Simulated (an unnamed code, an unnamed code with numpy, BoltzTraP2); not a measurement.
# Band extrema and thermoelectric coefficients of KNaBr2 (invented, CuAu-ordered zincblende type), part 4 of 4

Aim: where do the bands of KNaBr2 (invented, CuAu-ordered zincblende type) have their extrema, how heavy are electrons and holes, and what Seebeck coefficient follows?

unnamed code; DFT PBE, scalar-relativistic, plane waves, PAW.

So far, gap on the ground-state mesh (eV): step 2 (a first look on a coarse mesh) 4.23; step 4 (relaxing the structure) 4.11; step 5 (tighter thresholds) 4.10; step 6 (bands over the whole zone) 4.10; step 9 (curvature at the band edges) 4.10.

### 10. Transport from the interpolated bands (continued)

The density of states has structure finer than the step of the table below, so its rows give means over 0.25 eV, whole bins alone (the curve runs from -1.5 to 5.58 eV). Peaks (eV: height): -0.180: 22.3, -0.020: 51.2.

The density of states by energy, zero at the valence-band maximum; means over each step:

```
energy (eV)  density of states (states/eV/cell)
      -1.25                                   0
      -1.00                               0.306
      -0.75                                7.74
      -0.50                                10.1
      -0.25                                16.6
       0.00                                13.2
       0.25                                   0
       0.50                                   0
       0.75                                   0
       1.00                                   0
       1.25                                   0
       1.50                                   0
       1.75                                   0
       2.00                                   0
       2.25                                   0
       2.50                                   0
       2.75                                   0
       3.00                                   0
       3.25                                   0
       3.50                                   0
       3.75                                   0
       4.00                             0.00611
       4.25                               0.144
       4.50                               0.284
       4.75                               0.414
       5.00                               0.526
       5.25                               0.684
```

Settings: bands on 12×12×8 points, 926 star functions (5 a point), sums on 70×70×50; no shift of the gap.

The thermal density-of-states mass of electrons, 0.48 mₑ, agrees with 0.46 mₑ from the curvature and the valley count.

### 11. BoltzTraP2

BoltzTraP2 reads the same dense bands, as an independent check.

This step: DFT PBE, scalar-relativistic, plane waves, PAW; rigid bands, constant relaxation time (BoltzTraP2 26.3.1).

Started as:

```console
$ btp2 -vv -n 2 interpolate -m 3 -e -0.15 -E 0.15 boltztrap.boltztrap
$ btp2 -vv -n 2 integrate interpolation.bt2 300:801:250
```

Numbers of over 12 decimals in the logs are rounded to 6 here.

Output:

```text
[... loader messages cut ...]
INFO    │ successfully loaded a VASP calculation
INFO    │ Fermi energy: 0.040517
INFO    │ Number of independent second-order linear response tensors: 2
INFO    │ Nvalence (before BANDANA) = 32.0
INFO    │ BANDANA output
INFO    │ 10 -0.068851 -0.054845 True
INFO    │ 11 -0.060344 -0.045387 True
INFO    │ 12 -0.052055 -0.042534 True
INFO    │ 13 -0.046762 -0.036972 True
INFO    │ 14 -0.043559 -0.034837 True
INFO    │ 15 -0.043559 -0.034837 True
INFO    │ 16 0.115871 0.211115 True
INFO    │ 17 0.163192 0.223087 True
INFO    │ Nvalence (after BANDANA chops off low and high lying bands) = 12.0
INFO    │ there are 140 irreducible k points in the input
INFO    │ 420 irreducible k points have been requested
INFO    │ 16 unique rotations
INFO    │ 6720 total k points in the sphere
INFO    │ 549 irreducible k points have been generated
INFO    │ the interpolation took 0.0393 s
INFO    │ about to save the results to <dir>
INFO    │ saving the results took 0.0211 s
INFO    │ successfully loaded a BT2 calculation
INFO    │ Fermi energy: 0.040517
INFO    │ sucessfully loaded interpolation.bt2
INFO    │ rebuilding the bands took 0.0995 s
INFO    │ computing the DOS took 0.0518 s
INFO    │ smoothing the DOS took 0.00051 s
INFO    │ Temperatures: [300. 550. 800.]
INFO    │ Fermi level from DFT: 0.040517
INFO    │ Refined Fermi level: 0.040456
INFO    │ Intrinsic chemical potential for each T: [0.04045608 0.04045608 0.04045608]
INFO    │ Chemical potentials: [-4.52803032e-02 -4.48053094e-02 -4.43303155e-02 -4.38553217e-02
INFO    │  ...
INFO    │ computing the FD moments took 0.124 s
INFO    │ trace output file: interpolation.trace
INFO    │ conductivity/seebeck output file: interpolation.condtens
INFO    │ Hall coefficient output file: interpolation.halltens
INFO    │ JSON output file: interpolation.btj
```

Wall time 3.3 s (2 threads of Arm Neoverse V2, shared host); peak memory 0.58 GiB.

Resolved: 1.6 or more steps of the interpolation mesh to the thermal or Fermi wavevector, and some 400 points in the thermal shell; interpolated between the rows of .condtens and .halltens to the stated doping; y agrees with x. Transport, by row:

```
T (K)  doping (cm^-3, + holes)  mu - E_VBM (eV)  S x (uV/K)  S z (uV/K)  sigma/tau x (1/(Ω m s))  sigma/tau z (1/(Ω m s))  kappa_e/tau x (W/(m K s))  kappa_e/tau z (W/(m K s))  R_H xyz, B along z (cm³/C)  resolved by the mesh
  300                 -1.00e21            4.788        -6.7       -12.7                  4.71e19                  4.27e19                    3.32e14                    3.29e14                    -0.00623                    no
  300                 -3.00e20            4.436       -26.2       -25.8                  1.64e19                  1.67e19                    1.13e14                    1.13e14                     -0.0204                    no
  300                 -1.00e20            4.261       -62.5       -63.6                  5.79e18                  6.06e18                    3.75e13                    3.93e13                     -0.0625                    no
  300                 -3.00e19            4.164      -123.6      -129.9                  1.86e18                  1.88e18                    1.04e13                    1.02e13                        -0.2                    no
  300                 -1.00e19            4.116      -208.3      -218.2                  6.18e17                  5.93e17                    3.34e12                    3.35e12                      -0.604                    no
  300                 -1.00e18            4.046      -403.9      -403.2                  6.06e16                  5.90e16                    3.07e11                    3.52e11                       -6.18                    no
  300                  1.00e18            0.226         918       912.1                  9.60e14                  8.97e14                     3.65e9                     2.71e9                       -1.71                   yes
  300                  1.00e19           0.1664       719.9       713.8                  9.61e15                  8.97e15                    3.71e10                    2.74e10                      -0.171                   yes
  300                  3.00e19            0.138       625.2       619.1                  2.88e16                  2.69e16                    1.12e11                    8.22e10                     -0.0574                   yes
  300                  1.00e20           0.1067       521.4       515.2                  9.60e16                  8.97e16                    3.73e11                    2.74e11                     -0.0176                   yes
  300                  3.00e20           0.0779       426.7       420.1                  2.88e17                  2.69e17                    1.12e12                    8.27e11                    -0.00617                   yes
  300                  1.00e21           0.0452       322.6         315                  9.60e17                  8.98e17                    3.79e12                    2.81e12                     -0.0022                   yes
  550                 -1.00e21            4.786       -27.5       -36.2                  4.66e19                  4.46e19                    6.25e14                    6.45e14                    -0.00628                   yes
  550                 -3.00e20             4.43       -57.8       -53.7                  1.60e19                  1.61e19                    2.04e14                    2.02e14                     -0.0208                    no
  550                 -1.00e20            4.251      -105.8        -105                  5.63e18                  5.88e18                    6.62e13                    6.66e13                     -0.0634                    no
  550                 -3.00e19            4.141        -187      -190.3                  1.76e18                  1.81e18                    1.84e13                    1.83e13                      -0.207                    no
  550                 -1.00e19            4.073      -275.8      -280.7                  5.96e17                  6.02e17                    5.87e12                    5.84e12                      -0.617                    no
  550                 -1.00e18            3.957        -472      -476.7                  5.98e16                  6.00e16                    5.72e11                    5.75e11                       -6.17                    no
  550                  1.00e18           0.4353       944.8       927.3                  1.03e15                  8.84e14                     6.38e9                     4.11e9                       -1.84                   yes
  550                  1.00e19           0.3262       746.5         729                  1.03e16                  8.84e15                    6.43e10                    4.16e10                      -0.184                   yes
  550                  3.00e19            0.274       651.8       634.3                  3.10e16                  2.65e16                    1.93e11                    1.25e11                     -0.0612                   yes
  550                  1.00e20           0.2168         548       530.4                  1.03e17                  8.84e16                    6.45e11                    4.17e11                     -0.0184                   yes
  550                  3.00e20           0.1641         453       435.4                  3.10e17                  2.65e17                    1.94e12                    1.26e12                    -0.00615                   yes
  550                  1.00e21            0.105       348.3       330.3                  1.04e18                  8.84e17                    6.57e12                    4.25e12                    -0.00186                   yes
  800                 -1.00e21            4.782       -41.4       -50.1                  4.66e19                  4.59e19                    8.75e14                    9.01e14                    -0.00626                   yes
  800                 -3.00e20             4.42       -82.7         -78                  1.58e19                  1.58e19                    2.82e14                    2.81e14                     -0.0209                   yes
  800                 -1.00e20            4.234      -143.2      -140.6                  5.55e18                  5.73e18                    9.13e13                    9.05e13                     -0.0632                    no
  800                 -3.00e19            4.106      -231.9      -232.3                  1.72e18                  1.76e18                    2.61e13                    2.56e13                      -0.209                   yes
  800                 -1.00e19            4.017      -322.4      -323.8                  5.78e17                  5.91e17                    8.49e12                    8.31e12                      -0.625                   yes
  800                 -1.00e18            3.853      -519.1      -520.9                  5.80e16                  5.91e16                    8.37e11                    8.21e11                       -6.24                   yes
  800                  1.00e18           0.6503         957       935.1                  1.06e15                  8.32e14                     8.42e9                     4.94e9                       -0.24                   yes
  800                  1.00e19           0.4915       758.7       736.7                  1.06e16                  8.32e15                    8.49e10                    4.96e10                     -0.0236                   yes
  800                  3.00e19           0.4157         664         642                  3.18e16                  2.50e16                    2.55e11                    1.49e11                    -0.00781                   yes
  800                  1.00e20           0.3325       560.1       538.1                  1.06e17                  8.32e16                    8.51e11                    4.97e11                    -0.00228                   yes
  800                  3.00e20            0.256       465.2       443.1                  3.18e17                  2.49e17                    2.56e12                    1.50e12                    -6.94e-4                   yes
  800                  1.00e21           0.1706       360.5       338.2                  1.06e18                  8.28e17                    8.64e12                    5.04e12                    -1.35e-4                   yes
```

Where its mesh resolves the carriers it lies within 2 µV/K of the own sums, in the mean over directions.

### 12. A request that does not fit

In this try the input is made faulty on purpose, to show what that does.

An input tried on the way.

This step: DFT PBE, scalar-relativistic, plane waves, PAW (unnamed code).

Contents of input.yaml:

```yaml
crystal:
  lattice:
    - [4.9596035585, 0.0, 0.0]
    - [0.0, 4.9596035585, 0.0]
    - [0.0, 0.0, 7.0313636095]
  atoms:
    - { symbol: Na, position: [0.0, 0.0, 0.0] }
    - { symbol: K, position: [0.5, 0.5, 0.5] }
    - { symbol: Br, position: [0.0, 0.5, 0.2140584013] }
    - { symbol: Br, position: [0.5, 0.0, 0.7859415987] }
kpoints:
  mp_grid: { grid: [6, 6, 4] }
hamiltonian:
  xc: pbe
scf:
  occupations: { method: fixed }
output:
  forces: true
  stress: true
  eigenvalues: true
phonons:
  method: dfpt
  electron_phonon_deformation_potentials: {}
```

Started as:

```console
$ dft run input.yaml --threads 2 --pin off --max-ram 5120MiB --backend cpu --events-out ev --progress --plain --runs-dir out
```

Output:

```text
Error: YAML parse error: error: line 23 column 43: missing field `window_half_width`
  --> <input>:23:43
   |
21 | phonons:
22 |   method: dfpt
23 |   electron_phonon_deformation_potentials: {}
   |                                           ^ missing field `window_half_width`
```

Elapsed: 0.02 s, on 2 threads; peak memory 0.022 GiB.

The input was rejected at the start.

The program's message: “Error: YAML parse error: error: line 23 column 43: missing field `window_half_width`
  --> <input>:23:43
   |
21 | phonons:
22 |   method: dfpt
23 |   electron_phonon_deformation_potentials: {}
   | …”

The fault put into the input: the export lacks its energy window, which has no default.

### 13. A request that does not fit

In this try the input is made faulty on purpose, to show what that does.

input.yaml: that of step 12 with these lines changed.

```diff
@@ -22,2 +22,3 @@
   method: dfpt
-  electron_phonon_deformation_potentials: {}
+  qpoints: [[0, 0, 0]]
+  electron_phonon_deformation_potentials: { window_half_width: 1.0 }
```

Output:

```text
Error: phonons.electron_phonon_deformation_potentials: without scf.occupations: <smearing|tetrahedron|explicit> — under fixed occupations the pass over k and k+q converges the filled bands alone, so the bands above them are not fit to be written, and the export is of the bands about the Fermi level of a smeared state; use a smeared scf.occupations method
```

Elapsed: 0.02 s, on 2 threads; peak memory 0.031 GiB.

The program refused the input before any cycle.

The program's message: “Error: phonons.electron_phonon_deformation_potentials: without scf.occupations: <smearing|tetrahedron|explicit> — under fixed occupations the pass over k and k+q converges the filled bands alone, so t …”

The fault put into the input: the export needs empty bands converged at k and k + q, which fixed occupations do not give.

### 14. Results

| Property | Result |
| --- | --- |
| gap | 4.101 eV, indirect |
| valence-band maximum | Z |
| conduction-band minimum | Γ |
| electron masses (mₑ) | 0.457, 0.457, 0.462 |
| hole masses along [100], from the top branch down (mₑ) | 47.2, 3.85 |
| hole masses along [001], from the top branch down (mₑ) | 20.7, 20.7 |
| Seebeck coefficient at 300 K, n-type 1e19 cm⁻³ (x, y, z) | -206, -206, -212 µV/K |
| Seebeck coefficient at 300 K, p-type 1e19 cm⁻³ (x, y, z) | 721, 721, 715 µV/K |

KNaBr2 (invented, CuAu-ordered zincblende type) has an indirect gap of 4.10 eV at this level, from Z to Γ, with conductivity masses of 0.46 mₑ (from the curvature) for electrons and 30 mₑ (thermal average) for holes. The conduction valley is nearly isotropic. The valence top is 2-fold degenerate, so holes have several branches whose masses depend on direction. At 1e20 cm⁻³ and 300 K the power factor over τ is about equal for electrons and holes. BoltzTraP2 and the finer own interpolation differ by 2 µV/K in the median over 6 shared points, 2 at most. Between 1e17 and 1e18 cm⁻³ the Seebeck coefficient of holes falls by 198 µV/K, the (k/e) ln 10 = 198 µV/K a decade of a non-degenerate gas. At 300 K and 1e18 cm⁻³ the holes give a Lorenz number of 1.19e-8 V²/K², against 1.86e-8 for one parabolic band: bands that are flat along one direction or narrow against kT pull it down (1.49e-8 in two dimensions). Holes this heavy tend to trap themselves as small polarons, for which band transport fails. Holes in wide-gap halides tend to trap themselves and hop, and such crystals are hard to dope, so the p-type rows are formal. Semilocal functionals usually give gaps that are too small, and light masses that are too light along with them. Spin–orbit coupling is left out, which can shift and split bands of the heavier elements. The structure was built on a prototype and is not known to exist; its stability against other structures was not tested.

[Launcher and loader lines and one remark on files are left out of these logs.]

[Logs are printed without paths, hosts, clocks, repeated set-up lines and the standing remarks that a program may print on its own settings, such as how far it seeks lower states.]

[Hosts, paths, dates, database ids (printed as entryN), source tags and the programs' standing remarks are cut or masked in the printed files.]
